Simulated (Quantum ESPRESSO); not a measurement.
# Strain and the band edges of MgH2 (invented, CdI2 type)

What does a small strain do to the gap and valleys of MgH2 (invented, CdI2 type)? The cell was relaxed beforehand at this level; its volume lies 23.4 % under that of the starting entry.

Main program and level: Quantum ESPRESSO 7.5; DFT LDA, scalar-relativistic, plane waves, GBRV ultrasoft pseudopotentials.

## (1) The structure

It takes space group P-3m1 (No. 164, trigonal). The conventional cell has a = 2.967 Å, b = 2.967 Å, c = 4.184 Å, α = 90.00°, β = 90.00°, γ = 120.00°. Nearest to Mg lie 6 H at 1.95 Å. Nearest to H lie 3 Mg at 1.95 Å. Farther neighbours are not listed.

## (2) Ground state

The self-consistent density of the unstrained cell, on which its band runs build.

Contents of scf.in:

```
&CONTROL
  calculation = 'scf'
  prefix      = 'x'
  outdir      = './tmp'
  pseudo_dir  = './pseudo'
  tprnfor     = .true.
  tstress     = .true.
/
&SYSTEM
  ibrav       = 0
  nat         = 3
  ntyp        = 2
  ecutwfc     = 45.0
  ecutrho     = 270.0
  occupations = 'fixed'
  nbnd        = 8
/
&ELECTRONS
  conv_thr         = 1.0d-12
  mixing_beta      = 0.7
  electron_maxstep = 100
/
ATOMIC_SPECIES
 Mg     24.3050  Mg.upf
 H       1.0080  H.upf
CELL_PARAMETERS angstrom
     2.967122935    0.000000000    0.000000000
    -1.483561467    2.569603838    0.000000000
     0.000000000    0.000000000    4.183560122
ATOMIC_POSITIONS crystal
 Mg     0.000000000   0.000000000   0.000000000
 H      0.333333333   0.666666667   0.223590571
 H      0.666666667   0.333333333   0.776409429
K_POINTS automatic
 9 9 4 0 0 0
```

On the command line:

```
$ OMP_NUM_THREADS=1 mpirun -n 4 pw.x -nk 4 -in scf.in > scf.out
```

What it wrote:

```text
Program PWSCF v.7.5

     This program is part of the open-source Quantum ESPRESSO suite
     for quantum simulation of materials; please cite
         "P. Giannozzi et al., J. Phys.:Condens. Matter 21 395502 (2009);
         "P. Giannozzi et al., J. Phys.:Condens. Matter 29 465901 (2017);
         "P. Giannozzi et al., J. Chem. Phys. 152 154105 (2020);
     in publications or presentations arising from this work. More details at

     Message from routine setup:
[...]
Total force =     0.000004     Total SCF correction =     0.000000

     Computing stress (Cartesian axis) and pressure

          total   stress  (Ry/bohr**3)                   (kbar)     P=       -0.20
  -0.00000060   0.00000000   0.00000000           -0.09        0.00        0.00
   0.00000000  -0.00000060   0.00000000            0.00       -0.09        0.00
  -0.00000000  -0.00000000  -0.00000284           -0.00       -0.00       -0.42

     Writing all to output data dir ./tmp/x.save/ :
     XML data file, charge density, pseudopotentials, collected wavefunctions

   JOB DONE.
[key lines of the parts left out:]
!    total energy              =    -127.38899108 Ry
convergence has been achieved in   8 iterations
```

Run time: 3.4 s. Hardware: 4 MPI ranks of Intel Xeon Platinum 8488C (Sapphire Rapids), shared host; peak memory 0.09 GiB; 13 s of CPU time.

A gap read on the k-mesh alone can miss the band edges.

Numbers from this step:

```
free energy                  : -1733.2155 eV
energy per atom              : -577.7385 eV
volume per atom              : 10.63 Å³
pressure                     : -0.02 GPa
gap on the ground-state mesh : 3.653 eV
```

At this level the gap is 3.65 eV on the k-mesh of the self-consistent run, which can miss the band edges.

## (3) Effective masses

Central differences along 13 directions give the curvature at each extremum. Two step lengths are used, which the caption names.

Contents of bands.in:

```
&CONTROL
  verbosity = 'high'
  calculation = 'bands'
  prefix      = 'x'
  outdir      = './tmp'
  pseudo_dir  = './pseudo'
/
&SYSTEM
  nbnd = 15
  ibrav       = 0
  nat         = 3
  ntyp        = 2
  ecutwfc     = 45.0
  ecutrho     = 270.0
  occupations = 'fixed'
/
&ELECTRONS
  diago_full_acc = .true.
  diago_thr_init = 1.0d-9
  conv_thr         = 1.0d-12
  mixing_beta      = 0.7
  electron_maxstep = 100
/
ATOMIC_SPECIES
 Mg     24.3050  Mg.upf
 H       1.0080  H.upf
CELL_PARAMETERS angstrom
     2.967122935    0.000000000    0.000000000
    -1.483561467    2.569603838    0.000000000
     0.000000000    0.000000000    4.183560122
ATOMIC_POSITIONS crystal
 Mg     0.000000000   0.000000000   0.000000000
 H      0.333333333   0.666666667   0.223590571
 H      0.666666667   0.333333333   0.776409429
K_POINTS crystal
 159
   0.000000000  0.446057312 -0.386753059 1
   0.018889291  0.436612666 -0.386753059 1
   0.000000000  0.462415918 -0.386753059 1
   0.000000000  0.446057312 -0.360119688 1
   0.013356746  0.450946220 -0.386753059 1
   0.013356746  0.427811657 -0.386753059 1
   0.013356746  0.439378939 -0.367920422 1
   0.013356746  0.439378939 -0.405585696 1
      [... 151 more points cut here ...]
```

On the command line:

```
$ OMP_NUM_THREADS=1 mpirun -n 4 pw.x -nk 4 -in bands.in > bands.out
```

What it wrote:

```text
[banner, memory and clock lines left out]
Program PWSCF v.7.5

     Atomic positions and unit cell read from directory:
     ./tmp/x.save/

     Message from routine setup:
     using ibrav=0 with symmetry is DISCOURAGED, use correct ibrav instead

     G-vector sticks info

     bravais-lattice index     =            0
     lattice parameter (alat)  =       5.6070  a.u.
     unit-cell volume          =     215.2506 (a.u.)^3
     number of atoms/cell      =            3
     number of atomic types    =            2
     number of electrons       =        12.00
[...]
-71.7161 -39.1851 -39.1694 -39.1395  -1.0970   0.2925   4.8740   6.3864
    12.8825  13.1965  14.7939  16.3742  17.0333  19.7719  23.0399

          k = 0.0000 0.5151-0.2554 (  1093 PWs)   bands (ev):

   -71.7162 -39.1842 -39.1695 -39.1393  -1.2882   0.3581   4.8626   6.7935
    12.8145  13.1607  14.9506  16.2767  16.5491  19.5841  23.3978

     [... levels at further points cut ...]
          k = 0.2060 0.2981-0.0218 (  1094 PWs)   bands (ev):

   -71.7179 -39.1714 -39.1643 -39.1391  -3.4347   1.3451   7.8407   8.0033
     9.7635  13.1241  15.2998  17.9602  18.7574  19.6697  22.4226

     XML data file, pseudopotentials, collected wavefunctions
```

Run time: 5.1 s. Hardware: 4 MPI ranks; peak memory 0.09 GiB.

Numbers from this step:

* gap: 3.488 eV
* least direct gap at the extrema: 4.523 eV

Principal masses from central differences at 0.008 and 0.03 1/Å; none where several bands meet, where no mass tensor could be fitted or where the gap at the point is too small for a parabola; 0.04 and 0.08 1/Å away from Γ, extrapolated to zero step, since the plane-wave count jumps with k. Band extrema:

```tsv
band	point	k1	k2	k3	valleys in the zone	degeneracy	E - E_VBM (eV)	direct gap there (eV)	m1 (m_e)	m2 (m_e)	m3 (m_e)	DOS mass of one valley (m_e)	conductivity mass (m_e)	non-parabolicity (1/eV)
conduction	(0,0.45,-0.39)	0	0.4461	-0.3868	6	1	3.488	4.523	0.271	0.735	1.06	0.597	0.501	-
conduction	K	0.3333	0.3333	0	2	1	4.089	5.597	0.401	0.401	1.04	0.551	0.505	-
valence	Γ-K 0.55	0.1842	0.1849	0	6	1	0	6.527	0.588	0.868	3.41	1.2	0.954	-
```

The refined gap is 3.488 eV, 165 meV under the value on the ground-state mesh, which misses an extremum.

## (4) Ground state of the strained cell: uniform, +1 %

Uniform scaling of the cell gives the volume potentials and the stiffness against it.

The cell differs from the one that the last finished run ended in (a 2.967 → 2.997 Å, b 2.967 → 2.997 Å, c 4.184 → 4.225 Å).

Contents of relax.in:

```
&CONTROL
  calculation   = 'relax'
  prefix        = 'x'
  outdir        = './tmp'
  pseudo_dir    = './pseudo'
  tprnfor       = .true.
  tstress       = .true.
  forc_conv_thr = 1.5d-04
  etot_conv_thr = 1.0d-06
  nstep         = 40
/
&SYSTEM
  ibrav       = 0
  nat         = 3
  ntyp        = 2
  ecutwfc     = 45.0
  ecutrho     = 270.0
  occupations = 'fixed'
  nbnd        = 8
/
&ELECTRONS
  conv_thr         = 1.0d-10
  mixing_beta      = 0.7
  electron_maxstep = 100
/
&IONS
/
ATOMIC_SPECIES
 Mg     24.3050  Mg.upf
 H       1.0080  H.upf
CELL_PARAMETERS angstrom
     2.996794164    0.000000000    0.000000000
    -1.498397082    2.595299876    0.000000000
     0.000000000    0.000000000    4.225395723
ATOMIC_POSITIONS crystal
 Mg     0.000000000   0.000000000   0.000000000
 H      0.333333333   0.666666667   0.223590571
 H      0.666666667   0.333333333   0.776409429
K_POINTS automatic
 6 6 4 0 0 0
```

On the command line:

```
$ OMP_NUM_THREADS=1 mpirun -n 4 pw.x -nk 4 -in relax.in > relax.out
```

What it wrote:

```text
[banner, memory and clock lines left out]
Program PWSCF v.7.5

     Message from routine setup:
     using ibrav=0 with symmetry is DISCOURAGED, use correct ibrav instead

     G-vector sticks info

     bravais-lattice index     =            0
     lattice parameter (alat)  =       5.6631  a.u.
     unit-cell volume          =     221.7729 (a.u.)^3
     number of atoms/cell      =            3
     number of atomic types    =            2
     number of electrons       =        12.00
[...]
bfgs converged in   8 scf cycles and   7 bfgs steps
     (criteria: energy <  1.0E-06 Ry, force <  1.5E-04 Ry/Bohr)

     End of BFGS Geometry Optimization

     Final energy             =    -127.3887586819 Ry

     File ./tmp/x.bfgs deleted, as requested
Begin final coordinates

ATOMIC_POSITIONS (crystal)
[...]
H                0.3333333330        0.6666666670        0.2191158916
H                0.6666666670        0.3333333330        0.7808841084
End final coordinates

     XML data file, charge density, pseudopotentials, collected wavefunctions
[key lines of the parts left out:]
!    total energy              =    -127.38875868 Ry
convergence has been achieved in   1 iterations
```

The job ended after 6.6 s (4 MPI ranks; peak memory 0.16 GiB; 25 s of CPU time).

Relaxation path:

```tsv
step	energy less that of the first step (eV)	largest force (eV/Å)
1	0.0000	0.0728
2	-0.0002	0.0671
3	-0.0004	0.0607
4	-0.0007	0.0512
5	-0.0010	0.0369
6	-0.0013	0.0155
7	-0.0014	0.0000
8	-0.0014	0.0000
```

The atoms that moved most (Å):

```tsv
atom	dx	dy	dz	length
H2	0.000	0.000	-0.019	0.019
H3	0.000	0.000	0.019	0.019
```

Final coordinates:

```cif
data_structure
_symmetry_space_group_name_H-M 'P 1'
_symmetry_Int_Tables_number 1
_cell_length_a 2.9968
_cell_length_b 2.9968
_cell_length_c 4.2254
_cell_angle_alpha 90.000
_cell_angle_beta 90.000
_cell_angle_gamma 120.000
_cell_volume 32.86
loop_
_atom_site_label
_atom_site_type_symbol
_atom_site_fract_x
_atom_site_fract_y
_atom_site_fract_z
_atom_site_occupancy
Mg1 Mg 0.00000 0.00000 0.00000 1
H2 H 0.33333 0.66667 0.21912 1
H3 H 0.66667 0.33333 0.78088 1
```

The relaxation ends 0.5 meV an atom lower, with a largest force of 1.5e-5 eV/Å.

## (5) Strained cell: uniform, +1 %

The levels at the band extrema in this cell.

Contents of bands.in:

```
&CONTROL
  verbosity = 'high'
  calculation   = 'bands'
  prefix        = 'x'
  outdir        = './tmp'
  pseudo_dir    = './pseudo'
/
&SYSTEM
  nbnd = 12
  ibrav       = 0
  nat         = 3
  ntyp        = 2
  ecutwfc     = 45.0
  ecutrho     = 270.0
  occupations = 'fixed'
/
&ELECTRONS
  diago_full_acc = .true.
  diago_thr_init = 1.0d-9
  conv_thr         = 1.0d-10
  mixing_beta      = 0.7
  electron_maxstep = 100
/
ATOMIC_SPECIES
 Mg     24.3050  Mg.upf
 H       1.0080  H.upf
CELL_PARAMETERS angstrom
     2.996794164    0.000000000    0.000000000
    -1.498397082    2.595299876    0.000000000
     0.000000000    0.000000000    4.225395723
ATOMIC_POSITIONS crystal
 Mg     0.000000000   0.000000000   0.000000000
 H      0.333333333   0.666666667   0.219115892
 H      0.666666667   0.333333333   0.780884108
K_POINTS crystal
 10
  -0.446057312  0.446057312  0.386753059 1
   0.000000000 -0.446057312  0.386753059 1
  -0.446057312  0.000000000 -0.386753059 1
   0.333333333  0.333333333  0.000000000 1
  -0.369112957  0.184922847  0.000012664 1
  -0.184190111 -0.184922847  0.000012664 1
  -0.369112957  0.184190111 -0.000012664 1
  -0.184190111  0.369112957 -0.000012664 1
  -0.184922847 -0.184190111 -0.000012664 1
   0.184922847 -0.369112957 -0.000012664 1
```

On the command line:

```
$ OMP_NUM_THREADS=1 mpirun -n 4 pw.x -nk 4 -in bands.in > bands.out
```

What it wrote:

```text
[banner, memory and clock lines left out]
Program PWSCF v.7.5

     Atomic positions and unit cell read from directory:
     ./tmp/x.save/

     Message from routine setup:
     using ibrav=0 with symmetry is DISCOURAGED, use correct ibrav instead

     G-vector sticks info

     bravais-lattice index     =            0
     lattice parameter (alat)  =       5.6631  a.u.
     unit-cell volume          =     221.7729 (a.u.)^3
     number of atoms/cell      =            3
     number of atomic types    =            2
     number of electrons       =        12.00
[...]
12.5301  12.7787  14.4373  16.0381

          k =-0.4461-0.2575-0.2743 (  1136 PWs)   bands (ev):

   -71.9597 -39.4214 -39.4146 -39.3811  -1.4284   0.1613   4.6516   6.4161
    12.5301  12.7787  14.4373  16.0381

          k = 0.3333 0.5774 0.0000 (  1140 PWs)   bands (ev):

   -71.9589 -39.4131 -39.4064 -39.4064  -0.3281  -0.3281   5.1721   8.7321
     8.7321  11.4563  13.2808  13.2808

     [... levels at further points cut ...]
          k = 0.1849-0.3194-0.0000 (  1132 PWs)   bands (ev):

   -71.9611 -39.4162 -39.4040 -39.3816  -3.4873   1.1700   7.6238   7.6377
     9.3406  12.7449  14.6440  17.7049

     XML data file, pseudopotentials, collected wavefunctions
```

The job ended after 2.1 s (4 MPI ranks; peak memory 0.16 GiB; 7.2 s of CPU time).

From the highest filled level of the list; bands 1 to 6 are filled. Levels at the listed points:

```tsv
k1	k2	k3	band 4 (eV)	band 5 (eV)	band 6 (eV)	band 7 (eV)	band 8 (eV)	band 9 (eV)
-0.4461	0.4461	0.3868	-40.55	-2.598	-1.009	3.482	5.246	11.36
0	-0.4461	0.3868	-40.55	-2.598	-1.009	3.482	5.246	11.36
-0.4461	0	-0.3868	-40.55	-2.598	-1.009	3.482	5.246	11.36
0.3333	0.3333	0	-40.58	-1.498	-1.498	4.002	7.562	7.562
-0.3691	0.1849	0	-40.55	-4.657	0	6.454	6.468	8.171
-0.1842	-0.1849	0	-40.55	-4.657	0	6.454	6.468	8.171
-0.3691	0.1842	0	-40.55	-4.657	0	6.454	6.468	8.171
-0.1842	0.3691	0	-40.55	-4.657	0	6.454	6.468	8.171
-0.1849	-0.1842	0	-40.55	-4.657	0	6.454	6.468	8.171
0.1849	-0.3691	0	-40.55	-4.657	0	6.454	6.468	8.171
```

## (6) Ground state of the strained cell: uniform, -1 %

The same strain reversed: the difference of the two runs gives the linear term.

The cell differs from the one that the last finished run ended in (a 2.997 → 2.937 Å, b 2.997 → 2.937 Å, c 4.225 → 4.142 Å).

Changes to relax.in since step 4:

```diff
@@ -31,5 +31,5 @@
 CELL_PARAMETERS angstrom
-     2.996794164    0.000000000    0.000000000
-    -1.498397082    2.595299876    0.000000000
-     0.000000000    0.000000000    4.225395723
+     2.937451705    0.000000000    0.000000000
+    -1.468725852    2.543907799    0.000000000
+     0.000000000    0.000000000    4.141724521
 ATOMIC_POSITIONS crystal
```

On the command line:

```
$ OMP_NUM_THREADS=1 mpirun -n 4 pw.x -nk 4 -in relax.in > relax.out
```

What it wrote:

```text
[banner, memory and clock lines left out]
Program PWSCF v.7.5

     Message from routine setup:
     using ibrav=0 with symmetry is DISCOURAGED, use correct ibrav instead

     G-vector sticks info

     bravais-lattice index     =            0
     lattice parameter (alat)  =       5.5510  a.u.
     unit-cell volume          =     208.8574 (a.u.)^3
     number of atoms/cell      =            3
     number of atomic types    =            2
     number of electrons       =        12.00
[...]
bfgs converged in   8 scf cycles and   7 bfgs steps
     (criteria: energy <  1.0E-06 Ry, force <  1.5E-04 Ry/Bohr)

     End of BFGS Geometry Optimization

     Final energy             =    -127.3886995835 Ry

     File ./tmp/x.bfgs deleted, as requested
Begin final coordinates

ATOMIC_POSITIONS (crystal)
[...]
H                0.3333333330        0.6666666670        0.2280731249
H                0.6666666670        0.3333333330        0.7719268751
End final coordinates

     XML data file, charge density, pseudopotentials, collected wavefunctions
[key lines of the parts left out:]
!    total energy              =    -127.38869958 Ry
convergence has been achieved in   1 iterations
```

Run time: 6.6 s. Hardware: 4 MPI ranks; peak memory 0.16 GiB; 25 s of CPU time.

The steps of the relaxation:

```tsv
step	energy less that of the first step (eV)	largest force (eV/Å)
1	0.0000	0.0768
2	-0.0002	0.0702
3	-0.0005	0.0630
4	-0.0008	0.0522
5	-0.0011	0.0361
6	-0.0014	0.0118
7	-0.0014	0.0000
8	-0.0014	0.0000
```

The atoms that moved most (Å):

```tsv
atom	dx	dy	dz	length
H3	0.000	0.000	-0.019	0.019
H2	0.000	0.000	0.019	0.019
```

The relaxed structure:

```
Mg H
1.0
     2.93745    0.00000    0.00000
    -1.46873    2.54391    0.00000
     0.00000    0.00000    4.14172
Mg H
1 2
Cartesian
  0.0000 0.0000 0.0000
  0.0000 1.6959 0.9446
  1.4687 0.8480 3.1971
```

First to last step the energy falls by 0.001 eV; the largest move, 0.019 Å, is that of H3 and 1 other atom alike.

## (7) Strained cell: uniform, -1 %

Changes to bands.in since step 5:

```diff
@@ -27,9 +27,9 @@
 CELL_PARAMETERS angstrom
-     2.996794164    0.000000000    0.000000000
-    -1.498397082    2.595299876    0.000000000
-     0.000000000    0.000000000    4.225395723
+     2.937451705    0.000000000    0.000000000
+    -1.468725852    2.543907799    0.000000000
+     0.000000000    0.000000000    4.141724521
 ATOMIC_POSITIONS crystal
  Mg     0.000000000   0.000000000   0.000000000
- H      0.333333333   0.666666667   0.219115892
- H      0.666666667   0.333333333   0.780884108
+ H      0.333333333   0.666666667   0.228073125
+ H      0.666666667   0.333333333   0.771926875
 K_POINTS crystal
```

On the command line:

```
$ OMP_NUM_THREADS=1 mpirun -n 4 pw.x -nk 4 -in bands.in > bands.out
```

What it wrote:

```text
[banner, memory and clock lines left out]
Program PWSCF v.7.5

     Atomic positions and unit cell read from directory:
     ./tmp/x.save/

     Message from routine setup:
     using ibrav=0 with symmetry is DISCOURAGED, use correct ibrav instead

     G-vector sticks info

     bravais-lattice index     =            0
     lattice parameter (alat)  =       5.5510  a.u.
     unit-cell volume          =     208.8574 (a.u.)^3
     number of atoms/cell      =            3
     number of atomic types    =            2
     number of electrons       =        12.00
[...]
13.3915  13.6823  15.1635  16.7847

          k =-0.4461-0.2575-0.2743 (  1060 PWs)   bands (ev):

   -71.4662 -38.9410 -38.9180 -38.8909  -1.0412   0.5067   5.0641   6.8330
    13.3915  13.6823  15.1635  16.7847

          k = 0.3333 0.5774 0.0000 (  1068 PWs)   bands (ev):

   -71.4652 -38.9224 -38.9224 -38.9161   0.0508   0.0508   5.7452   9.2339
     9.2339  12.2483  13.8912  13.8912

     [... levels at further points cut ...]
          k = 0.1849-0.3194-0.0000 (  1068 PWs)   bands (ev):

   -71.4680 -38.9200 -38.9196 -38.8916  -3.2462   1.5726   8.1707   8.2146
     9.9034  13.4914  15.5215  18.4649

     XML data file, pseudopotentials, collected wavefunctions
```

Elapsed: 2.2 s, on 4 MPI ranks; peak memory 0.16 GiB.

From the highest filled level of the list; bands 1 to 6 are filled. Levels at the listed points:

```tsv
k1	k2	k3	band 4 (eV)	band 5 (eV)	band 6 (eV)	band 7 (eV)	band 8 (eV)	band 9 (eV)
-0.4461	0.4461	0.3868	-40.46	-2.614	-1.066	3.491	5.26	11.82
0	-0.4461	0.3868	-40.46	-2.614	-1.066	3.491	5.26	11.82
-0.4461	0	-0.3868	-40.46	-2.614	-1.066	3.491	5.26	11.82
0.3333	0.3333	0	-40.49	-1.522	-1.522	4.173	7.661	7.661
-0.3691	0.1849	0	-40.46	-4.819	0	6.598	6.642	8.331
-0.1842	-0.1849	0	-40.46	-4.819	0	6.598	6.642	8.331
-0.3691	0.1842	0	-40.46	-4.819	0	6.598	6.642	8.331
-0.1842	0.3691	0	-40.46	-4.819	0	6.598	6.642	8.331
-0.1849	-0.1842	0	-40.46	-4.819	0	6.598	6.642	8.331
0.1849	-0.3691	0	-40.46	-4.819	0	6.598	6.642	8.331
```

[end of part 1 of 3]

[Launcher and loader lines and one remark on files are left out of these logs.]

[Logs are printed without paths, hosts, clocks, repeated set-up lines and the standing remarks that a program may print on its own settings, such as how far it seeks lower states.]

[Hosts, paths, dates, database ids (printed as entryN), source tags and the programs' standing remarks are cut or masked in the printed files.]
